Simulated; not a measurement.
# Band gap of SnI2 (1T monolayer) from density functionals to GW

Aim: the gap of SnI2 (1T monolayer) at several levels of theory on one structure, with the time that each takes.

Method: density functionals, hybrids and G0W0, plane waves, PAW.

Report form: the programs' logs are mostly left out.

In doubt: masses and optical values from hybrid runs of this build are listed as unsure (step 8), which bears on the screening that GW takes from such a start.

## (1) Starting point

The cell holds 3 atoms: 1 Sn and 2 I. Cell: a = 4.575 Å, b = 4.575 Å, c = 30.600 Å, α = 90.0°, β = 90.0°, γ = 120.0°. Vacuum lies along c.

As a file:

```cif
data_structure
_symmetry_space_group_name_H-M 'P 1'
_symmetry_Int_Tables_number 1
_cell_length_a 4.5752
_cell_length_b 4.5752
_cell_length_c 30.6000
_cell_angle_alpha 90.000
_cell_angle_beta 90.000
_cell_angle_gamma 120.000
_cell_volume 554.72
loop_
_atom_site_label
_atom_site_type_symbol
_atom_site_fract_x
_atom_site_fract_y
_atom_site_fract_z
_atom_site_occupancy
Sn1 Sn 0.00000 0.00000 0.50000 1
I2 I 0.33333 0.66667 0.56032 1
I3 I 0.66667 0.33333 0.43968 1
```

The structure was relaxed with PBE. The runs that relaxed it are not among those shown. Spin-orbit coupling is left out unless a step names it. The default PAW set here is soft_2. Its files were made with PBE. The Coulomb interaction is cut off across the vacuum.

## (2) PBE on the 6×6×1 mesh

Levels along a band path, at the cheap level, show where the edges lie and whether the meshes to come will hold them.

This step: DFT, PBE, plane waves, PAW.

File input.yaml:

```yaml
crystal:
  lattice:
    - [4.575192308, 0.0, 0.0]
    - [-2.287596154, 3.962232766, 0.0]
    - [0.0, 0.0, 30.6]
  atoms:
    - { symbol: Sn, position: [0.0, 0.0, 0.5] }
    - { symbol: I, position: [0.3333333333, 0.6666666667, 0.5603230293] }
    - { symbol: I, position: [0.6666666667, 0.3333333333, 0.4396769707] }
  periodic: [true, true, false]
kpoints:
  mp_grid: { grid: [6, 6, 1] }
  band_path:
    path:
      - [0, 0, 0]
      - [0.5, 0, 0]
      - [0.3333333333333, 0.3333333333333, 0]
      - [0, 0, 0]
    npoints: 10
hamiltonian:
  xc: pbe
scf:
  occupations: { method: fermi_dirac, width: 0.02 }
  n_extra_bands: 5
output:
  eigenvalues: true
  forces: true
  stress: true
  write_density: true
  write_potential: true
  elf: true
  volumetric_format: npy
```

Command:

```
dft run input.yaml --threads 3 --pin off --max-ram 92160MiB --backend cuda --events-out ev --progress --plain --runs-dir out --devices 1 --max-vram 13GiB
```

Wall time 7.3 s (1 × NVIDIA H100 80GB HBM3 (shared by 6 runs) with 3 threads of AMD EPYC 7R13 (Zen 3), shared host); peak memory 1.2 GiB; 8.4 s of CPU time.

This step gave:

```yaml
filled_bands: 24
gap: 2.046 eV
valence_top_at: k = (0.133, 0.133, 0.000)
conduction_bottom_at: Γ
least_direct_gap: 2.433 eV
cell_height: 30.60 Å
thickness_between_outer_atoms: 3.692 Å
ionisation_potential_top_face: 6.004 eV
electron_affinity_top_face: 3.958 eV
```

The gap is indirect, with the least direct gap 0.39 eV higher.

## (3) PBE+SOC on the 6×6×1 mesh

Spin-orbit coupling can split or shift the edges; a non-collinear run measures by how much.

This step: DFT, PBE with spin-orbit coupling, plane waves, PAW.

input.yaml, as its differences from that of step 2:

```diff
@@ -22,4 +22,7 @@
 scf:
-  occupations: { method: fermi_dirac, width: 0.02 }
-  n_extra_bands: 5
+  occupations: { method: fixed }
+  n_extra_bands: 10
+magnetization:
+  noncollinear: true
+  spin_orbit: true
 output:
@@ -28,5 +31 @@
   stress: true
-  write_density: true
-  write_potential: true
-  elf: true
-  volumetric_format: npy
```

Wall time 12 s (1 × NVIDIA H100 80GB HBM3 (shared by 6 runs) with 3 threads); peak memory 1.8 GiB; 17 s of CPU time.

This step gave:

| Item | Value |
| --- | --- |
| filled bands | 48 |
| gap | 1.889 eV |
| valence top at | k = (0.100, 0.100, 0.000) |
| conduction bottom at | Γ |
| least direct gap | 2.202 eV |
| cell height | 30.60 Å |
| thickness between outer atoms | 3.692 Å |
| ionisation potential (top face) | 5.921 eV |
| electron affinity (top face) | 4.032 eV |

The gap stands −0.16 eV against PBE.

## (4) r2SCAN on the 6×6×1 mesh

r2SCAN sits between gradient functionals and hybrids in what it does to gaps, at little more than semilocal cost.

This step: DFT, r2SCAN, plane waves, PAW.

input.yaml, as its differences from that of step 3:

```diff
@@ -14,15 +14,13 @@
     path:
-      - [0, 0, 0]
-      - [0.5, 0, 0]
-      - [0.3333333333333, 0.3333333333333, 0]
-      - [0, 0, 0]
-    npoints: 10
+      - [0.0, 0.0, 0.0]
+      - [0.5, 0.0, 0.0]
+      - [0.3333333333, 0.3333333333, 0.0]
+      - [0.1333333333, 0.1333333333, 0.0]
+      - [0.05, 0.0, 0.0]
+    npoints: 1
 hamiltonian:
-  xc: pbe
+  xc: r2scan
 scf:
   occupations: { method: fixed }
-  n_extra_bands: 10
-magnetization:
-  noncollinear: true
-  spin_orbit: true
+  n_extra_bands: 5
 output:
@@ -31 +29,5 @@
   stress: true
+  write_density: true
+  write_potential: true
+  elf: true
+  volumetric_format: npy
```

It took 14 s on 1 × NVIDIA H100 80GB HBM3 (shared by 6 runs) with 3 threads; peak memory 1.8 GiB.

Numbers from this step:

```
gap                             : 2.360 eV
valence top at                  : k = (0.133, 0.133, 0.000)
conduction bottom at            : Γ
least direct gap                : 2.728 eV
ionisation potential (top face) : 6.211 eV
electron affinity (top face)    : 3.851 eV
```

The gap stands +0.31 eV against PBE.

## (5) HSE06 on the 6×6×1 mesh

HSE06 mixes in a quarter of exact exchange at short range. Exchange couples all pairs of k points, which makes a full band path dear, so levels are read on the mesh and at chosen points.

This step: DFT, HSE06, plane waves, PAW.

input.yaml, as its differences from that of step 4:

```diff
@@ -21,3 +21,3 @@
 hamiltonian:
-  xc: r2scan
+  xc: hse06
 scf:
@@ -25,9 +25,4 @@
   n_extra_bands: 5
+  convergence: { dr2_threshold: 1.0e-10 }
 output:
   eigenvalues: true
-  forces: true
-  stress: true
-  write_density: true
-  write_potential: true
-  elf: true
-  volumetric_format: npy
```

Run time: 37 s. Hardware: 1 × NVIDIA H100 80GB HBM3 (shared by 6 runs) with 3 threads; peak memory 1.9 GiB.

This step gave:

```yaml
gap: 2.703 eV
valence_top_at: k = (0.133, 0.133, 0.000)
conduction_bottom_at: Γ
least_direct_gap: 3.086 eV
ionisation_potential_top_face: 6.504 eV
electron_affinity_top_face: 3.801 eV
```

The gap stands +0.66 eV against PBE.

## (6) PBE0 on the 6×6×1 mesh

PBE0 differs from HSE06 by long-range exchange, so the pair shows what that tail is worth.

This step: DFT, PBE0, plane waves, PAW.

input.yaml, as its differences from that of step 5:

```diff
@@ -21,3 +21,3 @@
 hamiltonian:
-  xc: hse06
+  xc: pbe0
 scf:
@@ -25,3 +25,2 @@
   n_extra_bands: 5
-  convergence: { dr2_threshold: 1.0e-10 }
 output:
```

Wall time 33 s (1 × NVIDIA H100 80GB HBM3 (shared by 6 runs) with 3 threads); peak memory 1.9 GiB.

This step gave:

```
gap                             : 3.354 eV
valence top at                  : k = (0.133, 0.133, 0.000)
conduction bottom at            : Γ
least direct gap                : 3.742 eV
ionisation potential (top face) : 6.847 eV
electron affinity (top face)    : 3.493 eV
```

The gap stands +1.31 eV against PBE.

## (7) G0W0@PBE, 6×6×1 mesh, 1453 empty bands, screening to 110 eV

G0W0 replaces the xc potential by the self-energy, built once from these orbitals. Only a window of levels is corrected, while the sums run over the empty bands that the input names.

This step: G0W0 on PBE, plane waves, PAW.

File input.yaml:

```yaml
crystal:
  lattice:
    - [4.575192308, 0.0, 0.0]
    - [-2.287596154, 3.962232766, 0.0]
    - [0.0, 0.0, 30.6]
  atoms:
    - { symbol: Sn, position: [0.0, 0.0, 0.5] }
    - { symbol: I, position: [0.3333333333, 0.6666666667, 0.5603230293] }
    - { symbol: I, position: [0.6666666667, 0.3333333333, 0.4396769707] }
  periodic: [true, true, false]
kpoints:
  mp_grid: { grid: [6, 6, 1] }
hamiltonian:
  xc: pbe
scf:
  occupations: { method: fixed }
  convergence: { dr2_threshold: 1.0e-10 }
gw:
  n_empty_bands: 1453
  ecut_chi: 110.0
  qp_bands: [v2, c2]
  qp_kpoints: band_edges
  screening: { model: contour_deformation }
```

Wall time 2 min (1 × NVIDIA H100 80GB HBM3 (shared by 6 runs) with 3 threads); peak memory 5.6 GiB.

Numbers from this step:

- bands summed: 1477
- plane waves in the screening matrix: 1433
- G0W0 gap on the mesh: 3.444 eV
- k of the valence top: 0, 0.1667, 0
- k of the conduction bottom: 0, 0, 0
- starting gap on the mesh: 2.075 eV
- least direct G0W0 gap on the computed points: 3.826 eV

The gap on the mesh goes from 2.07 eV to 3.44 eV, a correction of +1.37 eV. Between the two edge states, bare exchange in place of the xc potential would open the gap by 5.42 eV, and correlation takes back 4.06 eV. The start differs from the 2.05 eV found before because this mesh misses an edge.

## (8) G0W0@HSE06, 6×6×1 mesh, 675 empty bands, screening to 66 eV

One-shot GW remembers its start. Another functional's orbitals and levels show by how much. Bands and cutoff are not those of the step before, so part of the change comes from them.

This step: G0W0 on HSE06, plane waves, PAW.

input.yaml, as its differences from that of step 7:

```diff
@@ -13,9 +13,8 @@
 hamiltonian:
-  xc: pbe
+  xc: hse06
 scf:
   occupations: { method: fixed }
-  convergence: { dr2_threshold: 1.0e-10 }
 gw:
-  n_empty_bands: 1453
-  ecut_chi: 110.0
+  n_empty_bands: 675
+  ecut_chi: 66.0
   qp_bands: [v2, c2]
```

Wall time 2.6 min (1 × NVIDIA H100 80GB HBM3 (shared by 6 runs) with 3 threads); peak memory 3.4 GiB; 3.1 min of CPU time.

This step gave:

```yaml
bands_summed: 699
plane_waves_in_the_screening_matrix: 611
g0w0_gap_on_the_mesh: 3.716 eV
k_of_the_valence_top: 0, 0.1667, 0
k_of_the_conduction_bottom: 0, 0, 0
starting_gap_on_the_mesh: 2.734 eV
least_direct_g0w0_gap_on_the_computed_points: 4.117 eV
```

Against the run with 6×6×1 mesh, 1453 empty bands, screening to 110 eV on PBE, the gap moves by +0.27 eV, while the start moved by +0.66 eV.

## (9) All levels together

Times are wall times on 1 × NVIDIA H100 80GB HBM3 (shared by 6 runs) with 3 threads of AMD EPYC 7R13 (Zen 3), shared host, good to a factor of about two. G0W0 rows are gaps on the mesh, lowered by the amount that the mesh misses the start's edges, a rough step that assumes the same correction there, and left as they are where G0W0 moved an edge. Each GW time includes its own self-consistent start, and the row with a band path holds that path's cost.

```tsv
level	mesh	empty bands, cutoff	gap (eV)	least direct gap (eV)	time
PBE	6×6×1	-	2.05	2.43	7.3 s
PBE+SOC	6×6×1	-	1.89	2.20	12 s
r2SCAN	6×6×1	-	2.36	2.73	14 s
HSE06	6×6×1	-	2.70	3.09	37 s
PBE0	6×6×1	-	3.35	3.74	33 s
G0W0@PBE	6×6×1	1453, 110 eV	3.42	-	2 min
G0W0@HSE06	6×6×1	675, 66 eV	3.68	-	2.6 min
```

## (10) What came out

```json
{"PBE": "2.05 eV", "PBE+SOC": "1.89 eV", "r2SCAN": "2.36 eV", "HSE06": "2.70 eV", "PBE0": "3.35 eV", "G0W0@PBE": "3.42 eV (1477 bands)", "G0W0@HSE06": "3.68 eV (699 bands)", "how G0W0 is read": "gap on the mesh, lowered by the amount that the mesh misses the start's edges, a rough step that assumes the same correction there", "known limits": "not at the basis limit; coarse mesh for a sheet; no spin-orbit coupling"}
```

What this shows: The lowest rung within 0.25 eV of G0W0@PBE is PBE0 (3.35 eV), though that yardstick moves with the start of G0W0. Of the functionals, PBE0 lies nearest G0W0@PBE (−0.06 eV), at 0.28 times its time. The G0W0 values span 0.27 eV over their starting points, which themselves span 0.66 eV; the highest and lowest are at different counts of bands, so the spread is not like for like. PBE0 lies 0.65 eV above HSE06, from the long-range exchange that HSE06 screens away. Spin-orbit coupling changes the PBE gap by −0.16 eV; only rows marked SOC hold it. The G0W0 rows differ in bands and cutoff, so their differences hold a basis part of either sign. Bands and cutoff are finite, so the gap is not at the basis limit. The miss can reach some tenths of an eV and take either sign; the mesh is an error of its own. The mesh in the plane is coarse for a sheet; gap and any exciton binding can still move on denser ones.

[Paths, hosts, dates, memory and timing lines, banners, echoed tables and standing remarks are left out of the program output.]

[Logs are printed without paths, hosts, clocks, repeated set-up lines and the standing remarks that a program may print on its own settings, such as how far it seeks lower states.]

[Runs of the session that timed out or met a known fault of the program may be left out.]

[Cells called generated may have been cut or substituted from an entry of the Crystallography Open Database or the Materials Project.]

[Hosts, paths, dates, database ids (printed as entryN), source tags and the programs' standing remarks are cut or masked in the printed files.]
